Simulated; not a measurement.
**6-layer 2H-WTe2 (2H stacking) in a perpendicular field**

The cell holds 18 atoms: 12 Te and 6 W. Its edges and angles: a = 3.502 Å, b = 3.502 Å, c = 55.992 Å, α = 90.0°, β = 90.0°, γ = 120.0°. Regions: layer 1: 2H-WTe2, 3 atoms (2 Te and 1 W); layer 2: 2H-WTe2, 3 atoms (2 Te and 1 W); layer 3: 2H-WTe2, 3 atoms (2 Te and 1 W); layer 4: 2H-WTe2, 3 atoms (2 Te and 1 W); layer 5: 2H-WTe2, 3 atoms (2 Te and 1 W); layer 6: 2H-WTe2, 3 atoms (2 Te and 1 W). Vacuum lies along c.

| Quantity | Value |
| --- | --- |
| method | plane-wave DFT, PBE-D3(BJ), built-in PAW (and 1 further level or step) |
| program | unnamed code |
| settings of one run | cutoff 420 eV, 18×18×1 k-mesh, Fermi-Dirac occupations, smearing width 0.02585 eV, 6 layers, stack 6-layer 2H-WTe2 (2H stacking), PAW set soft 2 |
| cost | 6 runs, 72 min in all on 4 threads of Arm Neoverse V1, shared host (the runs of this entry) |
| notes | The program’s warnings: xc potential rough in thin density. Semilocal functionals give gaps that are too small, and excitons are not included. Spin-orbit coupling is left out, which matters for the bands of elements this heavy. |
| gap without field | 0.757 eV |
| ionisation energy, upper face | 4.52 eV |
| electron affinity, upper face | 3.76 eV |
| equivalent conductor thickness, atoms held | 37.8 Å |

The induced dipole equals that of a perfect conductor 37.76 Å thick, while the outer atoms lie 37.99 Å apart; an out-of-plane ε follows only once a thickness t is chosen, by 1 − 1/ε = 37.76 Å / t. The gap goes from 0.76 eV to 0.21 eV at 0.3 V/Å.

[Hosts, paths, dates, database ids (printed as entryN), source tags and the programs' standing remarks are cut or masked in the printed files.]

[Maps of the electrostatic potential energy from the program leave out the sawtooth potential of an applied field or a dipole correction, so their vacuum need not be flat; planar profiles and work functions include it.]
